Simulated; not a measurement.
## Li(100) / 5 layers LiCl / Li(100) under bias

Aim: the current through Li(100) / 5 layers LiCl / Li(100) against voltage, with the density solved under bias.

Main program and level: unnamed code; plane-wave DFT, PBE+D3(BJ), PAW files; relaxation of a short slab with its lowest layers held, in the first sound run; inputs show where later runs differ.

### Step 1. Starting point

The cell holds 18 atoms: 13 Li and 5 Cl. Its edges and angles: a = 3.510 Å, b = 3.510 Å, c = 41.933 Å, α = 90.0°, β = 90.0°, γ = 90.0°. It derives from LiCl and Li. Vacuum lies along c.

### Step 2. Relaxing the junction's middle

The distances at the junction aren't known in advance. A short slab of four layers a side finds them cheaply; its lowest layers are held. D3(BJ) dispersion is added in case the barrier binds weakly; it also acts between the metal's atoms, where it tends to overbind.

input.yaml

```yaml
crystal:
  lattice:
    - [3.51, 0.0, 0.0]
    - [0.0, 3.51, 0.0]
    - [0.0, 0.0, 41.933338148]
  atoms:
    - { symbol: Li, position: [0.5, 0.5, 0.1430842443] }
    - { symbol: Li, position: [0.0, 0.0, 0.1849363858] }
    - { symbol: Li, position: [0.5, 0.5, 0.2267885272] }
    - { symbol: Li, position: [0.0, 0.0, 0.2686406687] }
    - { symbol: Cl, position: [0.0, 0.0, 0.3377980534] }
    - { symbol: Li, position: [0.5, 0.5, 0.3377980534] }
    - { symbol: Cl, position: [0.5, 0.5, 0.4010134962] }
    - { symbol: Li, position: [0.0, 0.0, 0.4010134962] }
    - { symbol: Cl, position: [0.0, 0.0, 0.4642289389] }
    - { symbol: Li, position: [0.5, 0.5, 0.4642289389] }
    - { symbol: Cl, position: [0.5, 0.5, 0.5274443817] }
    - { symbol: Li, position: [0.0, 0.0, 0.5274443817] }
    - { symbol: Cl, position: [0.0, 0.0, 0.5906598244] }
    - { symbol: Li, position: [0.5, 0.5, 0.5906598244] }
    - { symbol: Li, position: [0.0, 0.0, 0.6598172092] }
    - { symbol: Li, position: [0.5, 0.5, 0.7016693506] }
    - { symbol: Li, position: [0.0, 0.0, 0.7435214921] }
    - { symbol: Li, position: [0.5, 0.5, 0.7853736335] }
kpoints:
  mp_grid: { grid: [7, 7, 1] }
hamiltonian:
  xc: pbe
  dispersion: d3bj
scf:
  occupations: { method: fermi_dirac, width: 0.1 }
relax:
  f_tol: 0.03
  max_steps: 80
  constraints: [{ sites: [0, 1] }]
output:
  write_potential: true
  write_density: true
  volumetric_format: npy
```

Command:

```sh
$ dft run input.yaml --threads 8 --pin off --max-ram 14336MiB --backend cpu --events-out ev --progress --plain --runs-dir out
```

Numbers of over 12 decimals in the logs are rounded to 6 here.

The program printed:

```text
Warning: crystal.symmetry: narrowed to the stabiliser of the relax constraints — unitary ops 16 → 8; lowered at sites 0, 1, 16, 17 (the operations that carried what is held of a site onto what its image site leaves free; the constrained walk keeps no symmetry that its constraints do not admit)
Engine: dft, x86_64-unknown-linux-gnu
Pseudopotentials: kind: paw
Pseudopotential: Li, paw, valence charge 3, recommended cutoff 420 eV (normal), Li.paw
Pseudopotential: Cl, paw, valence charge 7, recommended cutoff 420 eV (normal), Cl.paw
Functional definition: PBE
  parameter kappa = 0.804
  parameter beta = 0.066725
  exchange = pbe_x(kappa = kappa, mu = beta*pi^2/3)
  correlation = pbe_c(beta = beta)
Crystal: 18 atoms, lattice volume = 516.623 Å³
Basis set: ecut = 420 eV, 10073 PW (Γ), exchange–correlation on 48×48×576 points (8 copies of the dense FFT grid, shifted against one another)
Bands: 55, of which v1, the nominal top of the filled ones, is band 37 counted from 1 (36 counted from 0)
Symmetry: 8 space group operations
k-points: 10 of 49
Non-local potential: Li, projectors of the file, l = 0: 3, l = 1: 2, l = 2: 1
Non-local potential: Cl, projectors of the file, l = 0: 2, l = 1: 2, l = 2: 2
PAW form: soft (Blöchl's): semilocal exchange-correlation on the pseudo side does not see the compensation charge
PAW one-centre angular grid: Li, 110 points (default); XC on 64 Gauss nodes
PAW one-centre angular grid: Cl, 110 points (default); XC on 64 Gauss nodes
Initial density: superposition of atomic densities (neutral atoms: chi_scale 0, normalization atom), corrected by the library's trained network
Initial wavefunctions: pseudopotential atomic-orbital guess
Functional: x = pbe(κ = 0.804, μ = 0.219515), c = pbe(β = 0.066725)
SCF iter   1: F=—  HF=-8078.477852 eV  |F-HF|=—  |Δ(HF+E_count)|=         —  Δρ=1.30e-3  dr2=5.53e-1  ethr=1.77e-3  ⟨swp⟩=11.3  Hψ=3213  notcnv=0  defer=21
preconditioner: auto → LDOS  [metal: Δε(μ)=0.161 eV  Ē_g=7.644 eV  σ=0.100 eV  W_gap=0.37  n_scr=70 (ndim 8)  ℏωp=10.1 eV  f_vac=0.278  D(μ)=4.90/eV (n_scr^D=16)  β→1.0]
SCF iter   2: F=—  HF=-8078.463492 eV  |F-HF|=—  |Δ(HF+E_count)|=   1.44e-2  Δρ=1.60e-3  dr2=9.25e-2  ethr=7.48e-4  ⟨swp⟩=3.4  Hψ=894  notcnv=0  defer=61
SCF iter   3: F=—  HF=-8078.443656 eV  |F-HF|=—  |Δ(HF+E_count)|=   1.98e-2  Δρ=6.61e-4  dr2=6.80e-3  ethr=1.25e-4  ⟨swp⟩=3.3  Hψ=1042  notcnv=0  defer=44
SCF iter   4: F=—  HF=-8078.442573 eV  |F-HF|=—  |Δ(HF+E_count)|=   1.08e-3  Δρ=2.13e-4  dr2=9.23e-4  ethr=9.19e-6  ⟨swp⟩=2.0  Hψ=692  notcnv=0  defer=46
SCF iter   5: F=—  HF=-8078.442542 eV  |F-HF|=—  |Δ(HF+E_count)|=   3.10e-5  Δρ=1.18e-4  dr2=1.77e-4  ethr=1.25e-6  ⟨swp⟩=2.0  Hψ=673  notcnv=0  defer=46
SCF iter   6: F=-8078.442533 eV  HF=-8078.442531 eV  |F-HF|=2.04e-6  |Δ(HF+E_count)|=   1.08e-5  Δρ=2.74e-5  dr2=1.12e-5  ethr=3.04e-8  ⟨swp⟩=8.9  Hψ=3655  notcnv=0
SCF 1 converged in 6 iterations: F = -8078.442533 eV  dr2 = 1.12e-5
  greatest PAW one-centre occupation: 1.000 electrons in one spin orbital (limit 2), on the Li atom at site 17 (counted from 0), in its partial waves of l = 0
relax step   1: F+E_penalty+E_count = -8078.44253283 eV  Δ(F+E_penalty+E_count) = +0.000e0 eV  max|allowed force component| = 1.650e-1 eV/Å  Δτ_max = 0.0000 Å  (6 SCF iters, dr2 threshold 2.25e-5 eV, accepted)
Initial density: handed on by an earlier stage of this run
Initial wavefunctions: those handed on with the density
iter 1 solved again at ethr=6.66e-4 eV; its pass at ethr=3.10e-3 eV (dr2=4.93e-1 eV) is discarded
SCF iter   1: F=—  HF=-8078.522115 eV  |F-HF|=—  |Δ(HF+E_count)|=         —  Δρ=1.67e-3  dr2=4.94e-1  ethr=6.66e-4  ⟨swp⟩=1.0  Hψ=1888  notcnv=0  defer=50
preconditioner: auto → LDOS  [metal: Δε(μ)=0.040 eV  Ē_g=7.924 eV  σ=0.100 eV  W_gap=0.10  n_scr=70 (ndim 8)  ℏωp=10.1 eV  f_vac=0.282  D(μ)=4.91/eV (n_scr^D=16)  β→1.0]
SCF iter   2: F=—  HF=-8078.500305 eV  |F-HF|=—  |Δ(HF+E_count)|=   2.18e-2  Δρ=1.19e-3  dr2=2.62e-2  ethr=6.66e-4  ⟨swp⟩=2.8  Hψ=814  notcnv=0  defer=45
SCF iter   3: F=—  HF=-8078.497862 eV  |F-HF|=—  |Δ(HF+E_count)|=   2.44e-3  Δρ=8.89e-4  dr2=1.37e-2  ethr=3.54e-5  ⟨swp⟩=2.3  Hψ=917  notcnv=0  defer=43
SCF iter   4: F=—  HF=-8078.494992 eV  |F-HF|=—  |Δ(HF+E_count)|=   2.87e-3  Δρ=2.20e-4  dr2=1.22e-3  ethr=1.85e-5  ⟨swp⟩=2.0  Hψ=663  notcnv=0  defer=43
SCF iter   5: F=—  HF=-8078.494980 eV  |F-HF|=—  |Δ(HF+E_count)|=   1.24e-5  Δρ=1.42e-4  dr2=4.41e-4  ethr=1.65e-6  ⟨swp⟩=2.0  Hψ=707  notcnv=0  defer=43
SCF iter   6: F=—  HF=-8078.494882 eV  |F-HF|=—  |Δ(HF+E_count)|=   9.72e-5  Δρ=2.95e-5  dr2=1.14e-5  ethr=5.95e-7  ⟨swp⟩=2.0  Hψ=652  notcnv=0  defer=43
SCF iter   7: F=—  HF=-8078.494889 eV  |F-HF|=—  |Δ(HF+E_count)|=   6.84e-6  Δρ=1.16e-5  dr2=2.34e-6  ethr=2.30e-9  ⟨swp⟩=10.2  Hψ=3902  notcnv=0
SCF iter   8: F=-8078.494889 eV  HF=-8078.494890 eV  |F-HF|=9.60e-7  |Δ(HF+E_count)|=   9.65e-7  Δρ=9.24e-6  dr2=1.30e-6  ethr=2.30e-9  ⟨swp⟩=9.6  Hψ=3535  notcnv=0
SCF 2 converged in 8 iterations: F = -8078.494889 eV  dr2 = 1.30e-6
relax step   2: F+E_penalty+E_count = -8078.49488932 eV  Δ(F+E_penalty+E_count) = -5.236e-2 eV  max|allowed force component| = 7.600e-2 eV/Å  Δτ_max = 0.1944 Å  (8 SCF iters, dr2 threshold 1.70e-6 eV, accepted)
iter 1 solved again at ethr=9.72e-4 eV; its pass at ethr=3.10e-3 eV (dr2=7.19e-1 eV) is discarded
SCF iter   1: F=—  HF=-8078.557717 eV  |F-HF|=—  |Δ(HF+E_count)|=         —  Δρ=1.88e-3  dr2=7.23e-1  ethr=9.72e-4  ⟨swp⟩=1.0  Hψ=1927  notcnv=0  defer=35
preconditioner: auto → LDOS  [metal: Δε(μ)=0.053 eV  Ē_g=8.091 eV  σ=0.100 eV  W_gap=0.13  n_scr=70 (ndim 8)  ℏωp=10.1 eV  f_vac=0.286  D(μ)=4.82/eV (n_scr^D=16)  β→1.0]
SCF iter   2: F=—  HF=-8078.534989 eV  |F-HF|=—  |Δ(HF+E_count)|=   2.27e-2  Δρ=1.16e-3  dr2=2.73e-2  ethr=9.72e-4  ⟨swp⟩=2.9  Hψ=677  notcnv=0  defer=36
SCF iter   3: F=—  HF=-8078.532691 eV  |F-HF|=—  |Δ(HF+E_count)|=   2.30e-3  Δρ=7.84e-4  dr2=1.41e-2  ethr=3.69e-5  ⟨swp⟩=2.4  Hψ=904  notcnv=0  defer=36
SCF iter   4: F=—  HF=-8078.529630 eV  |F-HF|=—  |Δ(HF+E_count)|=   3.06e-3  Δρ=1.93e-4  dr2=8.69e-4  ethr=1.90e-5  ⟨swp⟩=2.0  Hψ=659  notcnv=0  defer=36
SCF iter   5: F=—  HF=-8078.529616 eV  |F-HF|=—  |Δ(HF+E_count)|=   1.44e-5  Δρ=8.36e-5  dr2=1.12e-4  ethr=1.17e-6  ⟨swp⟩=2.0  Hψ=675  notcnv=0  defer=36
SCF iter   6: F=—  HF=-8078.529619 eV  |F-HF|=—  |Δ(HF+E_count)|=   3.05e-6  Δρ=2.79e-5  dr2=1.66e-5  ethr=1.52e-7  ⟨swp⟩=2.0  Hψ=693  notcnv=0  defer=36
SCF iter   7: F=—  HF=-8078.529619 eV  |F-HF|=—  |Δ(HF+E_count)|=   3.73e-7  Δρ=1.25e-5  dr2=2.24e-6  ethr=2.24e-8  ⟨swp⟩=2.0  Hψ=935  notcnv=0  defer=37
[...]
relax step  11: F+E_penalty+E_count = -8078.67929235 eV  Δ(F+E_penalty+E_count) = -1.371e-2 eV  max|allowed force component| = 1.094e-1 eV/Å  Δτ_max = 0.1905 Å  (9 SCF iters, dr2 threshold 1.36e-6 eV, accepted)
relax step  12: F+E_penalty+E_count = -8078.69476040 eV  Δ(F+E_penalty+E_count) = -1.547e-2 eV  max|allowed force component| = 5.113e-2 eV/Å  Δτ_max = 0.1948 Å  (8 SCF iters, dr2 threshold 3.12e-6 eV, accepted)
relax step  13: F+E_penalty+E_count = -8078.70522439 eV  Δ(F+E_penalty+E_count) = -1.046e-2 eV  max|allowed force component| = 3.337e-2 eV/Å  Δτ_max = 0.1947 Å  (10 SCF iters, accepted)
relax step  14: F+E_penalty+E_count = -8078.70938263 eV  Δ(F+E_penalty+E_count) = -4.158e-3 eV  max|allowed force component| = 3.473e-2 eV/Å  Δτ_max = 0.1668 Å  (10 SCF iters, accepted)
relax step  15: F+E_penalty+E_count = -8078.71338929 eV  Δ(F+E_penalty+E_count) = -4.007e-3 eV  max|allowed force component| = 4.295e-2 eV/Å  Δτ_max = 0.1029 Å  (9 SCF iters, accepted)
relax step  16: F+E_penalty+E_count = -8078.71907176 eV  Δ(F+E_penalty+E_count) = -5.682e-3 eV  max|allowed force component| = 6.971e-2 eV/Å  Δτ_max = 0.1912 Å  (8 SCF iters, dr2 threshold 1.84e-6 eV, accepted)
relax step  17: F+E_penalty+E_count = -8078.71046695 eV  Δ(F+E_penalty+E_count) = +8.605e-3 eV  max|allowed force component| = 1.159e-1 eV/Å  Δτ_max = 0.1998 Å  (7 SCF iters, dr2 threshold 4.86e-6 eV, rejected (line search))
relax step  18: F+E_penalty+E_count = -8078.72213966 eV  Δ(F+E_penalty+E_count) = -3.068e-3 eV  max|allowed force component| = 1.108e-2 eV/Å  Δτ_max = 0.0384 Å  (9 SCF iters, accepted)
SCF iter   1: F=—  HF=-8078.722895 eV  |F-HF|=—  |Δ(HF+E_count)|=         —  Δρ=3.51e-4  dr2=1.85e-2  ethr=1.03e-4  ⟨swp⟩=2.3  Hψ=1034  notcnv=0  defer=57
preconditioner: auto → LDOS  [metal: Δε(μ)=0.048 eV  Ē_g=8.223 eV  σ=0.100 eV  W_gap=0.12  n_scr=70 (ndim 8)  ℏωp=10.1 eV  f_vac=0.337  D(μ)=4.61/eV (n_scr^D=16)  β→1.0]
SCF iter   2: F=—  HF=-8078.722800 eV  |F-HF|=—  |Δ(HF+E_count)|=   9.50e-5  Δρ=3.03e-4  dr2=1.80e-3  ethr=2.51e-5  ⟨swp⟩=1.2  Hψ=643  notcnv=0  defer=57
SCF iter   3: F=—  HF=-8078.722360 eV  |F-HF|=—  |Δ(HF+E_count)|=   4.40e-4  Δρ=7.26e-5  dr2=1.29e-4  ethr=2.43e-6  ⟨swp⟩=2.0  Hψ=643  notcnv=0  defer=57
SCF iter   4: F=—  HF=-8078.722341 eV  |F-HF|=—  |Δ(HF+E_count)|=   1.92e-5  Δρ=2.43e-5  dr2=1.46e-5  ethr=1.75e-7  ⟨swp⟩=2.0  Hψ=643  notcnv=0  defer=57
SCF iter   5: F=—  HF=-8078.722426 eV  |F-HF|=—  |Δ(HF+E_count)|=   8.50e-5  Δρ=1.11e-5  dr2=2.14e-6  ethr=1.97e-8  ⟨swp⟩=2.0  Hψ=885  notcnv=0  defer=57
SCF iter   6: F=—  HF=-8078.722426 eV  |F-HF|=—  |Δ(HF+E_count)|=   2.02e-7  Δρ=5.33e-6  dr2=5.60e-7  ethr=2.89e-9  ⟨swp⟩=2.0  Hψ=623  notcnv=0  defer=57
SCF iter   7: F=—  HF=-8078.722426 eV  |F-HF|=—  |Δ(HF+E_count)|=   1.53e-7  Δρ=3.00e-6  dr2=1.37e-7  ethr=7.56e-10  ⟨swp⟩=2.0  Hψ=646  notcnv=0  defer=57
SCF iter   8: F=-8078.722426 eV  HF=-8078.722426 eV  |F-HF|=2.02e-9  |Δ(HF+E_count)|=   5.98e-9  Δρ=6.98e-7  dr2=1.04e-8  ethr=1.35e-10  ⟨swp⟩=8.0  Hψ=2835  notcnv=0
SCF 19 converged in 8 iterations: F = -8078.722426 eV  dr2 = 1.04e-8
relax step  19: F+E_penalty+E_count = -8078.72242595 eV  Δ(F+E_penalty+E_count) = -2.863e-4 eV  max|allowed force component| = 2.744e-2 eV/Å  Δτ_max = 0.0374 Å  (8 SCF iters, accepted)
NSCF: frozen V_eff on 10 k-points
the band table was solved once a step of the walk had ended and its energy, with any forces and stress, was formed, with the checks that follow a solve (3489 applications of the Hamiltonian). They found nothing against the state; the energy, forces and stress were not computed again (output.eigenvalues in the input reference)
WARN: The output density's exchange-correlation potential varies sharply where the density is thin. Do not read a vacuum level from v_tot or v_xc, or from such a field of the output density. On a cell that repeats whose density bears no net charge and no dipole along the vacuum's axis use v_es (v_loc + v_h of the components); under efield.dipole_correction with no amplitude use v_es + v_field, which holds any externa [...]
SCF converged after 8 iterations
Free energy (F): -8078.722426 eV
Harris-Foulkes:  -8078.722426 eV  (|F-HF|=2.02e-9)
Internal energy: -8078.566451 eV  (E = F + TS)
E sigma→0 (E₀):  -8078.644438 eV
Entropy (-TS):   -0.155975 eV (-8.665 meV/atom)
Fermi energy:    1.421318 eV
--- Per-component energies (eV) ---
  E_band       = -1493.432741
  E_kinetic    = 1092.439518
  E_local      = -66929.375188  (includes V_loc(G=0)·N_el)
  E_nonlocal   = -289.218640
  E_hartree    = 32786.037758
  E_xc         = -674.699158
  E_vxc        = -789.478405  (∫ρ·V_xc dr)
  E_paw        = -3570.346039  (= ΣΔE_a)
  E_vpaw       = -149.875414  (= ΣTr[D̂ρ^β])
  E_aug_tail   = 0.000658  (compensation charges beyond the density's cutoff)
  E_ewald      = 29510.062289
  E_disp       = -3.467650  (pairwise vdW)
  E_smearing   = -0.155975  (= −TS)
  E_closure    = -0.000000  (closes the sum)
  Σ components = -8078.722426   (vs F -8078.722426, Δ=0.00e0)
--- Forces (eV/Å), atoms counted from 1 ---
  atom   1  Li     0.00000000     0.00000000     0.06307052
  atom   2  Li     0.00000000     0.00000000    -0.06308411
  atom   3  Li     0.00000000     0.00000000     0.00469920
  atom   4  Li     0.00000000     0.00000000    -0.00098875
  atom   5  Cl     0.00000000     0.00000000    -0.01464596
  atom   6  Li     0.00000000     0.00000000    -0.00535936
  atom   7  Cl     0.00000000     0.00000000     0.02743859
  atom   8  Li     0.00000000     0.00000000    -0.00403877
  atom   9  Cl     0.00000000     0.00000000    -0.01070630
  atom  10  Li    -0.00000000     0.00000000    -0.00292894
  atom  11  Cl    -0.00000000     0.00000000    -0.01285786
  atom  12  Li     0.00000000     0.00000000     0.00437602
  atom  13  Cl     0.00000000     0.00000000     0.01103356
  atom  14  Li    -0.00000000     0.00000000    -0.00016168
  atom  15  Li    -0.00000000     0.00000000    -0.00515217
  atom  16  Li    -0.00000000     0.00000000    -0.00072557
  atom  17  Li    -0.00000000     0.00000000     0.00619557
  atom  18  Li    -0.00000000     0.00000000     0.00388957
  max |Σ_I F_I| component: 5.36e-5 eV/Å
--- Band table (eV; the first three rows and the last of 10) ---
  k-point 0: bands = [... 33 lower, -1.7531, -1.7432, -0.4792, -0.4593, 1.2221, 1.2548, 2.7926, 2.8759, ... 14 higher]
  k-point 1: bands = [... 33 lower, -1.5730, -1.5620, -0.2981, -0.2798, 1.4005, 1.4319, 2.9732, 3.0482, ... 14 higher]
  k-point 2: bands = [... 33 lower, -1.0341, -1.0201, 0.2176, 0.2302, 1.8047, 1.8295, 2.6705, 2.6744, ... 14 higher]
  k-point 9: bands = [... 33 lower, 1.2986, 1.3303, 1.9138, 1.9537, 2.6503, 2.6616, 3.4981, 3.5208, ... 14 higher]
--- Relaxed structure (19 steps of the walk, 18 accepted, 0 SCFs on fresh bases) ---
  F+E_penalty+E_count = -8078.72242595 eV   max|allowed force component| = 2.744e-2 eV/Å
  atoms:
    - { symbol: Li, position: [0.500000, 0.500000, 0.143084] }
    - { symbol: Li, position: [0.0, 0.0, 0.184936] }
    - { symbol: Li, position: [0.500000, 0.500000, 0.218931] }
    - { symbol: Li, position: [0, 0.0, 0.257386] }
    - { symbol: Cl, position: [0, 0.0, 0.314241] }
    - { symbol: Li, position: [0.500000, 0.500000, 0.312759] }
    - { symbol: Cl, position: [0.500000, 0.500000, 0.374568] }
    - { symbol: Li, position: [0, 0.0, 0.375358] }
    - { symbol: Cl, position: [0, 0.0, 0.435503] }
    - { symbol: Li, position: [0.500000, 0.500000, 0.435681] }
    - { symbol: Cl, position: [0.500000, 0.500000, 0.496276] }
    - { symbol: Li, position: [0, 0.0, 0.495740] }
    - { symbol: Cl, position: [0, 0.0, 0.556591] }
    - { symbol: Li, position: [0.500000, 0.500000, 0.558776] }
    - { symbol: Li, position: [0, 0.0, 0.613303] }
    - { symbol: Li, position: [0.500000, 0.500000, 0.651334] }
    - { symbol: Li, position: [0, 0.0, 0.685277] }
    - { symbol: Li, position: [0.500000, 0.500000, 0.725051] }
```

Run time: 73 s. Hardware: 8 threads of Intel Xeon Platinum 8259CL at 2.50GHz (Skylake/Cascade Lake), shared host; peak memory 1.5 GiB.

The steps of the relaxation:

```
step  energy less that of the first step (eV)  largest force component (eV/Å)
   1                                   0.0000                          0.1650
   2                                  -0.0524                          0.0760
   3                                  -0.0871                          0.0573
   4                                  -0.1147                          0.0774
   5                                  -0.1394                          0.0444
   6                                  -0.1576                          0.0321
   7                                  -0.1732                          0.0536
   8                                  -0.1898                          0.0916
   9                                  -0.2034                          0.1414
  10                                  -0.2231                          0.0722
  11                                  -0.2368                          0.1094
  12                                  -0.2522                          0.0511
  13                                  -0.2627                          0.0334
  14                                  -0.2668                          0.0347
  15                                  -0.2709                          0.0430
  16                                  -0.2765                          0.0697
  17                                  -0.2679                          0.1159
  18                                  -0.2796                          0.0111
  19                                  -0.2799                          0.0274
```

Relaxation step 17 was tried and not accepted.

The atoms that moved most (Å):

```
atom     dx     dy      dz  length
Li18  0.000  0.000  -2.530   2.530
Li17  0.000  0.000  -2.442   2.442
Li16  0.000  0.000  -2.111   2.111
Li15  0.000  0.000  -1.950   1.950
Cl13  0.000  0.000  -1.429   1.429
Li14  0.000  0.000  -1.337   1.337
Li12  0.000  0.000  -1.329   1.329
Cl11  0.000  0.000  -1.307   1.307
```

This step gave:

```yaml
free_energy: -8078.7224 eV
energy_at_zero_smearing: -8078.6444 eV
fermi_energy: 1.421 eV
```

One spacing between layers goes from 2.90 Å at the start to 2.29 Å. The largest force component on a free atom ends at 0.027 eV/Å, under the tolerance of 0.03, after 19 steps.

(Part 1 of 2 ends here.)

[Logs are printed without paths, hosts, clocks, repeated set-up lines and the standing remarks that a program may print on its own settings, such as how far it seeks lower states.]

[Hosts, paths, dates, database ids (printed as entryN), source tags and the programs' standing remarks are cut or masked in the printed files.]
